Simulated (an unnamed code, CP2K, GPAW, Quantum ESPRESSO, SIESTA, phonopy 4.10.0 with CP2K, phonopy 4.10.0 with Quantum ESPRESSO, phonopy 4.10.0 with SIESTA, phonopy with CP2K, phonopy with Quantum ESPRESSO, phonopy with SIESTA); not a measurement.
**LiBe3 (Pm-3m): frozen phonons in the unit cell**

Wanted: relaxed cell and Γ modes of LiBe3 (Pm-3m), from more than one program.

Method: DFT PBEsol, plane waves, GBRV ultrasoft pseudopotentials (first level), in Quantum ESPRESSO 7.5.

Most raw output is cut from this account.

The structure was built from a prototype and need not be the compound's stable phase.

## Step 1: Set-up

Symmetry: Pm-3m, No. 221, cubic system. The conventional cell has a = 3.509 Å, b = 3.509 Å, c = 3.509 Å, α = 90.00°, β = 90.00°, γ = 90.00°. Nearest to Li lie 12 Be at 2.48 Å. Nearest to Be lie 4 Li at 2.48 Å and 8 Be at 2.48 Å. Farther neighbours are not listed.

## Step 2: A probe with smearing

A cheap run with smearing and empty bands tells whether the crystal has a gap, which sets the smearing width and the k meshes later on.

This step: DFT PBEsol, scalar-relativistic, plane waves, PAW; PAW set soft_1 (unnamed code).

The input, input.yaml:

```yaml
crystal:
  lattice:
    - [3.50882129, 0.0, 0.0]
    - [0.0, 3.50882129, 0.0]
    - [0.0, 0.0, 3.50882129]
  atoms:
    - { symbol: Li, position: [0.0, 0.0, 0.0] }
    - { symbol: Be, position: [0.0, 0.5, 0.5] }
    - { symbol: Be, position: [0.5, 0.0, 0.5] }
    - { symbol: Be, position: [0.5, 0.5, 0.0] }
kpoints:
  mp_grid: { grid: [6, 6, 6] }
hamiltonian:
  xc: pbesol
  pseudopotentials: { kind: paw, paw: { folder: soft_1 }, xc_functional: pbe }
scf:
  occupations: { method: gaussian, width: 0.1 }
output:
  forces: true
  stress: true
  eigenvalues: true
```

Command:

```bash
$ dft run input.yaml --threads 4 --pin off --max-ram 9216MiB --backend cpu --events-out ev --progress --plain --runs-dir out
```

Run time: 0.26 s. Hardware: 4 threads of Arm Neoverse V2, shared host; peak memory 0.26 GiB; 0.66 s of CPU time.

Worked out from the results:

| Quantity | Value |
| --- | --- |
| pressure | -11.32 GPa |
| volume per atom | 10.80 Å³ |
| gap on the k-mesh | 0 eV |

No gap opens on this mesh, so smearing is kept; the start stands at -11 GPa.

## Step 3: The level's own cell, Quantum ESPRESSO PBEsol

A level has its own equilibrium cell, which is sought here; levels that aren't relaxed below take the first one's cell. Plane waves with GBRV ultrasoft potentials: the basis doesn't move with the atoms and converges with the cutoff.

This step: DFT PBEsol, plane waves, GBRV ultrasoft pseudopotentials (Quantum ESPRESSO 7.5).

The input, relax.py:

```python
import os
import numpy as np
from ase.io import read, write
from ase.calculators.espresso import Espresso, EspressoProfile
from ase.constraints import FixSymmetry
from ase.optimize import BFGS
from ase.filters import FrechetCellFilter

def calculator(label):
    return Espresso(profile=EspressoProfile(command='mpirun -n 4 pw.x -nk 4', pseudo_dir=os.path.abspath('pseudo')), directory=label,
                    pseudopotentials={'Li': 'Li.upf', 'Be': 'Be.upf'}, kpts=(12, 12, 12),
                    input_data=dict(ecutwfc=61.0, ecutrho=366.0, occupations='smearing', smearing='fd', degauss=0.00735, conv_thr=1e-10,
                                    mixing_beta=0.7, electron_maxstep=200, tprnfor=True, tstress=True, disk_io='none'))

atoms = read('POSCAR')
atoms.set_constraint(FixSymmetry(atoms, symprec=1e-3))
atoms.calc = calculator('relax')
opt = BFGS(FrechetCellFilter(atoms), trajectory='relax.traj')
if not opt.run(fmax=0.002, steps=80):
    raise RuntimeError('relaxation not converged')
print('cell', atoms.cell.cellpar().round(4), 'volume per atom', round(atoms.get_volume() / len(atoms), 4))
```

The input, POSCAR:

```
Li Be
 1.0000000000000000
     3.5088212900000002    0.0000000000000000    0.0000000000000000
     0.0000000000000000    3.5088212900000002    0.0000000000000000
     0.0000000000000000    0.0000000000000000    3.5088212900000002
 Li  Be 
   1   3
Direct
  0.0000000000000000  0.0000000000000000  0.0000000000000000
  0.0000000000000000  0.5000000000000000  0.5000000000000000
  0.5000000000000000  0.0000000000000000  0.5000000000000000
  0.5000000000000000  0.5000000000000000  0.0000000000000000
```

Command:

```bash
$ python relax.py
```

Relaxation path:

```csv
step,energy less that of the first step (eV),volume (Å³)
1,0.0000,43.20
2,-0.0233,42.86
3,-0.2726,36.89
4,-0.2763,36.07
5,-0.2763,36.16
```

```csv
"conventional cell, symmetrised",before,after,change
a (Å),3.509,3.307,-5.8 %
b (Å),3.509,3.307,-5.8 %
c (Å),3.509,3.307,-5.8 %
volume (Å³/atom),10.80,9.04,-16.3 %
```

The relaxed structure:

```xyz
4
Lattice="3.3069 0.0000 0.0000 0.0000 3.3069 0.0000 0.0000 0.0000 3.3069" Properties=species:S:1:pos:R:3 pbc="T T T"
Li    0.0000    0.0000    0.0000
Be    0.0000    1.6534    1.6534
Be    1.6534    0.0000    1.6534
Be    1.6534    1.6534    0.0000
```

Worked out from the results:

```yaml
volume_per_atom: 9.040 Å³
```

The cutoff is raised for this step, since the stress converges more slowly than the forces and a low one would shrink the cell.

## Step 4: Displaced cells, Quantum ESPRESSO PBEsol (own cell)

At the zone centre all cells move alike, so single atoms of the unit cell are moved, by 0.01 Å along the few directions that symmetry leaves unlike.

The input, forces.py:

```python
import os
import numpy as np
from ase.io import read, write
from ase.calculators.espresso import Espresso, EspressoProfile
from glob import glob

def calculator(label):
    return Espresso(profile=EspressoProfile(command='mpirun -n 4 pw.x -nk 4', pseudo_dir=os.path.abspath('pseudo')), directory=label,
                    pseudopotentials={'Li': 'Li.upf', 'Be': 'Be.upf'}, kpts=(12, 12, 12),
                    input_data=dict(ecutwfc=45.0, ecutrho=270.0, occupations='smearing', smearing='fd', degauss=0.00735, conv_thr=1e-10,
                                    mixing_beta=0.7, electron_maxstep=200, tprnfor=True, tstress=False, disk_io='none'))

forces = []
for name in sorted(glob('POSCAR-*')):
    atoms = read(name, format='vasp')
    atoms.calc = calculator(name.replace('POSCAR', 'disp'))
    forces.append(atoms.get_forces())
    print(name, 'energy', round(atoms.get_potential_energy(), 6), 'eV  largest force', round(float(abs(forces[-1]).max()), 5), 'eV/A', flush=True)
np.save('forces.npy', np.array(forces))
```

The input, POSCAR:

```
Li Be
 1.0000000000000000
     3.3068654000000000    0.0000000000000000    0.0000000000000000
     0.0000000000000000    3.3068654000000000    0.0000000000000000
     0.0000000000000000    0.0000000000000000    3.3068654000000000
 Li  Be 
   1   3
Direct
  0.0000000000000000  0.0000000000000000  0.0000000000000000
  0.0000000000000000  0.5000000000000000  0.5000000000000000
  0.5000000000000000  0.0000000000000000  0.5000000000000000
  0.5000000000000000  0.5000000000000000  0.0000000000000000
```

The input, displace.py:

```python
import phonopy
from phonopy.interface.calculator import read_crystal_structure, write_supercells_with_displacements

cell, info = read_crystal_structure('POSCAR', interface_mode='vasp')
ph = phonopy.Phonopy(cell, supercell_matrix=[1, 1, 1], primitive_matrix='P')
ph.generate_displacements(distance=0.01)
write_supercells_with_displacements('vasp', ph.supercell, ph.supercells_with_displacements)
ph.save('phonopy_disp.yaml')
print(len(ph.supercells_with_displacements), 'displaced supercells of', len(ph.supercell), 'atoms')
```

Command:

```bash
$ python displace.py
$ python forces.py
```

Hardware: 4 MPI ranks.

The largest force components lie between 0.051 and 0.082 eV/Å. The forces are taken at 45 Ry, well under the cutoff of the relaxation, so they carry a larger basis error.

## Step 5: From forces to phonons, Quantum ESPRESSO PBEsol (own cell)

Forces over shifts give the constants, symmetry fills in the rest, and the drift of the forces is removed so that the acoustic modes vanish at Γ.

The input, phonons.py:

```python
import numpy as np
import phonopy

ph = phonopy.load('phonopy_disp.yaml', produce_fc=False, is_nac=False)
f = np.load('forces.npy')
ph.forces = f - f.mean(axis=1, keepdims=True)
ph.produce_force_constants()
ph.symmetrize_force_constants()
ph.run_qpoints([[0, 0, 0]])
print('THz', np.round(ph.qpoints.frequencies[0], 3))
ph.set_irreps([0, 0, 0], degeneracy_tolerance=0.05)
ph.show_irreps()
```

Command:

```bash
$ python phonons.py
```

Worked out from the results:

* highest optical zone-centre mode (no LO-TO term): 654.2 cm⁻¹
* lowest optical zone-centre mode: 457.2 cm⁻¹

No LO-TO term; unit eigenvectors of the mass-weighted matrix. The modes at Γ (shares of kinetic energy by element, %):

```csv
mode,frequency (cm⁻¹),symmetry,Li %,Be %
1,0.0,T1u,20,80
2,0.0,T1u,20,80
3,0.0,T1u,20,80
4,457.2,T1u,10,90
5,457.2,T1u,10,90
6,457.2,T1u,10,90
7,521.8,T2u,0,100
8,521.8,T2u,0,100
9,521.8,T2u,0,100
10,654.2,T1u,70,30
11,654.2,T1u,70,30
12,654.2,T1u,70,30
```

Displacements in mode 6 (457.2 cm⁻¹), the largest set to 1:
```
Li1 -0.42  0.00 -0.04
Be2  1.00  0.00 -0.03
Be3 -0.34  0.01 -0.03
Be4 -0.34  0.00  0.09
```

Displacements in mode 10 (654.2 cm⁻¹), the largest set to 1:
```
Li1  0.00  0.40  1.00
Be2  0.00 -0.17 -0.41
Be3  0.00  0.02 -0.41
Be4  0.00 -0.17  0.05
```

The lowest optical mode at Γ lies at 457 cm⁻¹.

## Step 6: Displaced cells, GPAW LDA dzp

Atomic orbitals (dzp) on a grid make a smaller and less complete basis than plane waves.

This step: DFT LDA, scalar-relativistic, numerical atomic orbitals (dzp), GPAW PAW setups (GPAW 26.7.0).

The input, forces.py:

```python
import os
import numpy as np
from ase.io import read, write
from gpaw import GPAW, FermiDirac
from glob import glob
from ase.parallel import parprint, world

def calculator(label):
    return GPAW(mode='lcao', basis='dzp', h=0.14, xc='LDA', kpts={'size': (12, 12, 12), 'gamma': True},
                occupations=FermiDirac(0.1), convergence={'density': 1e-7}, maxiter=200, txt=label + '.txt')

forces = []
for name in sorted(glob('POSCAR-*')):
    atoms = read(name, format='vasp')
    atoms.calc = calculator(name.replace('POSCAR', 'disp'))
    forces.append(atoms.get_forces())
    parprint(name, 'energy', round(atoms.get_potential_energy(), 6), 'eV  largest force', round(float(abs(forces[-1]).max()), 5), 'eV/A', flush=True)
if world.rank == 0:
    np.save('forces.npy', np.array(forces))
```

POSCAR is that of step 4.

displace.py is that of step 4.

Command:

```bash
$ python displace.py
$ mpirun -n 4 gpaw python forces.py
```

The run was cut off at its time limit.

The time allotted to this level ran out, so this level gives no phonons.

## Step 7: Forces on displaced atoms, SIESTA PBEsol DZP

Strictly confined atomic orbitals (DZP) keep the basis small; forces then carry an error of the basis and a ripple from the real-space grid.

This step: DFT PBEsol, numerical atomic orbitals (DZP), PseudoDojo norm-conserving pseudopotentials converted to PSML (SIESTA 5.4.2).

The input, forces.py:

```python
import os
import numpy as np
from ase.io import read, write
from ase.units import Rydberg
from ase.calculators.siesta import Siesta
from ase.calculators.siesta.parameters import Species
from glob import glob

def calculator(label):
    return Siesta(label='siesta', directory=label, command='mpirun -n 4 siesta < PREFIX.fdf > PREFIX.out', xc='PBEsol', basis_set='DZP',
                  energy_shift=0.002 * Rydberg, mesh_cutoff=800 * Rydberg, spin='non-polarized', pseudo_path=os.path.abspath('pseudo'), symlink_pseudos=True,
                  species=[Species(symbol=e, basis_set='DZP', pseudopotential=e + '.psml') for e in ['Li', 'Be']],
                  fdf_arguments={'kgrid.MonkhorstPack': ['12 0 0 0.0', '0 12 0 0.0', '0 0 12 0.0'], 'SCF.DM.Tolerance': 1e-6, 'MaxSCFIterations': 200, 'SCF.MustConverge': True,
                                 'ElectronicTemperature': '0.1 eV', 'SCF.Mixer.Weight': 0.2, 'SCF.Mixer.History': 8, 'Diag.ParallelOverK': True, 'PAO.Polarization.NonPerturbative': True,
                                 'Grid.CellSampling': ['0.5 0.5 0.0', '0.5 0.0 0.5', '0.0 0.5 0.5']})

forces = []
for name in sorted(glob('POSCAR-*')):
    atoms = read(name, format='vasp')
    atoms.calc = calculator(name.replace('POSCAR', 'disp'))
    forces.append(atoms.get_forces())
    print(name, 'energy', round(atoms.get_potential_energy(), 6), 'eV  largest force', round(float(abs(forces[-1]).max()), 5), 'eV/A', flush=True)
np.save('forces.npy', np.array(forces))
```

POSCAR is that of step 6.

displace.py is that of step 6.

Command:

```bash
$ python displace.py
$ python forces.py
```

Hardware: 4 MPI ranks.

Numbers from this step:

* net force left over, by displaced cell: 1.30e-4, 6.00e-5 eV/Å

The largest force components lie between 0.058 and 0.086 eV/Å.

## Step 8: Force constants by phonopy, SIESTA PBEsol DZP

phonons.py is that of step 5.

Command:

```bash
$ python phonons.py
```

Worked out from the results:

* highest optical zone-centre mode (no LO-TO term): 682.4 cm⁻¹
* lowest optical zone-centre mode: 488.8 cm⁻¹

No LO-TO term; unit eigenvectors of the mass-weighted matrix. Modes at Γ, with each element's share of the kinetic energy:

```csv
mode,frequency (cm⁻¹),symmetry,Li %,Be %
1,0.0,T1u,20,80
2,0.0,T1u,20,80
3,0.0,T1u,20,80
4,488.8,T1u,15,85
5,488.8,T1u,15,85
6,488.8,T1u,15,85
7,549.8,T2u,0,100
8,549.8,T2u,0,100
9,549.8,T2u,0,100
10,682.4,T1u,65,35
11,682.4,T1u,65,35
12,682.4,T1u,65,35
```

The highest optical mode goes from 654 cm⁻¹ in the first level to 682 cm⁻¹ in the same cell.

## Step 9: Side by side: Quantum ESPRESSO PBEsol GBRV ultrasoft 45 (own cell) and SIESTA PBEsol DZP

Both runs label their modes, so like is set beside like.

Numbers from this step:

```yaml
root_mean_square_difference: 29.32 cm⁻¹
largest_difference: 31.52 cm⁻¹
```

Optical modes, paired by symmetry label. Frequencies side by side, by row:

```csv
q (reciprocal lattice),mode,Quantum ESPRESSO PBEsol GBRV ultrasoft 45 (own cell) (cm⁻¹),SIESTA PBEsol DZP (cm⁻¹)
0 0 0,4,457.2,488.8
0 0 0,5,457.2,488.8
0 0 0,6,457.2,488.8
0 0 0,7,521.8,549.8
0 0 0,8,521.8,549.8
0 0 0,9,521.8,549.8
0 0 0,10,654.2,682.4
0 0 0,11,654.2,682.4
0 0 0,12,654.2,682.4
```

The largest difference on the solved modes is 31.5 cm⁻¹, 4.8 % of the first level's highest frequency, on a mode that goes from 457 to 489 cm⁻¹.

## Step 10: Displaced cells, CP2K GFN1-xTB

Extended tight binding keeps a minimal basis and fitted matrix elements, to save cost against DFT; its parameters were fitted to molecules.

This step: GFN1-xTB tight binding, periodic (CP2K 2026.2).

The input, forces.py:

```python
import os
import numpy as np
from ase.io import read, write
from ase.calculators.cp2k import CP2K
from glob import glob

INP = '''&FORCE_EVAL
 &DFT
  &QS
   METHOD xTB
   EPS_DEFAULT 1E-12
   &XTB
    GFN_TYPE 1
    DO_EWALD T
    CHECK_ATOMIC_CHARGES F
   &END
  &END
  &POISSON
   &EWALD
    EWALD_TYPE SPME
    ALPHA 1.0
    GMAX 75
   &END
  &END
  &KPOINTS
   SCHEME MONKHORST-PACK 12 12 12
   GAMMA_CENTERED T
  &END
  &SCF
   EPS_SCF 1E-6
   SCF_GUESS ATOMIC
   ADDED_MOS 8
   &DIAGONALIZATION
   &END
   &MIXING
    METHOD BROYDEN_MIXING
    ALPHA 0.2
    NBUFFER 10
   &END
   &SMEAR
    METHOD FERMI_DIRAC
    ELECTRONIC_TEMPERATURE 1160
   &END
  &END
 &END
&END'''

def calculator(label):
    return CP2K(command='mpirun -n 4 cp2k.psmp -s', label=label, xc=None, basis_set=None, basis_set_file=None, potential_file=None,
                pseudo_potential=None, cutoff=None, max_scf=200, poisson_solver=None, stress_tensor=False, print_level='MEDIUM', inp=INP)

forces = []
for name in sorted(glob('POSCAR-*')):
    atoms = read(name, format='vasp')
    atoms.calc = calculator(name.replace('POSCAR', 'disp'))
    forces.append(atoms.get_forces())
    print(name, 'energy', round(atoms.get_potential_energy(), 6), 'eV  largest force', round(float(abs(forces[-1]).max()), 5), 'eV/A', flush=True)
    atoms.calc.close()
np.save('forces.npy', np.array(forces))
```

POSCAR is that of step 7.

displace.py, as its differences from that of step 7:

```diff
@@ -5,3 +5,3 @@
 ph = phonopy.Phonopy(cell, supercell_matrix=[1, 1, 1], primitive_matrix='P')
-ph.generate_displacements(distance=0.01)
+ph.generate_displacements(distance=0.03)
 write_supercells_with_displacements('vasp', ph.supercell, ph.supercells_with_displacements)
```

Command:

```bash
$ python displace.py
$ python forces.py
```

Worked out from the results:

```yaml
net_force_left_over_by_displaced_cell: 0, 0 eV/Å
```

The largest force components lie between 0.11 and 0.15 eV/Å.

## Step 11: Force constants by phonopy, CP2K GFN1-xTB

phonons.py is that of step 8.

Command:

```bash
$ python phonons.py
```

Worked out from the results:

```
highest optical zone-centre mode (no LO-TO term) : 545.6 cm⁻¹
lowest optical zone-centre mode                  : 314.4 cm⁻¹
```

No LO-TO term; unit eigenvectors of the mass-weighted matrix. Modes at Γ, with each element's share of the kinetic energy:

```csv
mode,frequency (cm⁻¹),symmetry,Li %,Be %
1,0.0,T1u,20,80
2,0.0,T1u,20,80
3,0.0,T1u,20,80
4,314.4,T1u,22,78
5,314.4,T1u,22,78
6,314.4,T1u,22,78
7,422.8,T2u,0,100
8,422.8,T2u,0,100
9,422.8,T2u,0,100
10,545.6,T1u,58,42
11,545.6,T1u,58,42
12,545.6,T1u,58,42
```

Displacements in mode 6 (314.4 cm⁻¹), the largest set to 1:
```
Li1 -0.64 -0.27 -0.37
Be2  1.00 -0.11 -0.14
Be3 -0.25  0.42 -0.14
Be4 -0.25 -0.11  0.57
```

Displacements in mode 9 (422.8 cm⁻¹), the largest set to 1:
```
Li1  0.00  0.00  0.00
Be2  0.00  0.18  0.51
Be3 -1.00  0.00 -0.51
Be4  1.00 -0.18  0.00
```

The highest optical mode goes from 654 cm⁻¹ in the first level to 546 cm⁻¹ in the same cell, which was relaxed with PBEsol and not with GFN1-xTB.

## Step 12: The two compared: Quantum ESPRESSO PBEsol GBRV ultrasoft 45 (own cell) and CP2K GFN1-xTB

Worked out from the results:

```yaml
root_mean_square_difference: 118.3 cm⁻¹
largest_difference: 142.8 cm⁻¹
```

Optical modes, paired by symmetry label. Frequencies side by side, by row:

```csv
q (reciprocal lattice),mode,Quantum ESPRESSO PBEsol GBRV ultrasoft 45 (own cell) (cm⁻¹),CP2K GFN1-xTB (cm⁻¹)
0 0 0,4,457.2,314.4
0 0 0,5,457.2,314.4
0 0 0,6,457.2,314.4
0 0 0,7,521.8,422.8
0 0 0,8,521.8,422.8
0 0 0,9,521.8,422.8
0 0 0,10,654.2,545.6
0 0 0,11,654.2,545.6
0 0 0,12,654.2,545.6
```

The largest difference on the solved modes is 142.8 cm⁻¹, 22 % of the first level's highest frequency, on a mode that goes from 457 to 314 cm⁻¹.

## Step 13: The ladder

Results are set side by side.

Optical modes at the zone centre, no LO-TO term. Levels:

```csv
level,volume (Å³/atom),highest (cm⁻¹),median (cm⁻¹),lowest optical (cm⁻¹),imaginary modes
Quantum ESPRESSO PBEsol GBRV ultrasoft 45 (own cell),9.04,654.2,521.8,457.2,0
SIESTA PBEsol DZP,9.04,682.4,549.8,488.8,0
CP2K GFN1-xTB,9.04,545.6,422.8,314.4,0
```

The highest mode spans 545.6 to 682.4 cm⁻¹ over the rows.

## Step 14: Results

| Quantity | Value |
| --- | --- |
| space group after relaxation | Pm-3m |
| highest and lowest optical mode, Quantum ESPRESSO PBEsol GBRV ultrasoft 45 (own cell) | 654 and 457 cm⁻¹ |
| highest and lowest optical mode, SIESTA PBEsol DZP | 682 and 489 cm⁻¹ |
| highest and lowest optical mode, CP2K GFN1-xTB | 546 and 314 cm⁻¹ |
| highest optical zone-centre mode (no LO-TO term) (first level) | 654.2 cm⁻¹ |

In words: With Quantum ESPRESSO PBEsol the optical modes of LiBe3 at the zone centre run from 457 to 654 cm⁻¹, so it is stable at Γ. In the first level's cell, SIESTA PBEsol DZP misses Quantum ESPRESSO PBEsol GBRV ultrasoft 45 by 4.5 %, and CP2K GFN1-xTB, the farthest, misses it by 18 % of its highest frequency (root mean square). SIESTA PBEsol DZP and CP2K GFN1-xTB stand 23 % apart by the same measure. No phonons were obtained from GPAW LDA dzp. No row of the table has an imaginary mode at the zone centre; other wavevectors were not solved. Fitted and semiempirical models are trusted only near the systems that they were fitted to. These are harmonic frequencies at zero temperature: anharmonic shifts and linewidths and thermal expansion are left out. In a metal the frequencies hang on the k mesh and the smearing, most of all near Kohn anomalies. The runs are without spin polarisation, although the cell has an odd electron count or an open d or f shell, so a magnetic state was not tested. The unnamed code's run uses PAW files made for PBE under another functional. The structure is a hypothetical one, built on a prototype. The electrons are smeared by 0.0999611 and 0.1 eV in the forces, which acts like an electron temperature; in a metal or semimetal, modes can move by several per cent with it and with the k mesh.

[Host names and launcher messages were left out of these logs when they were recorded.]

[Logs are printed without paths, hosts, clocks, repeated set-up lines and the standing remarks that a program may print on its own settings, such as how far it seeks lower states.]

[Hosts, paths, dates, database ids (printed as entryN), source tags and the programs' standing remarks are cut or masked in the printed files.]
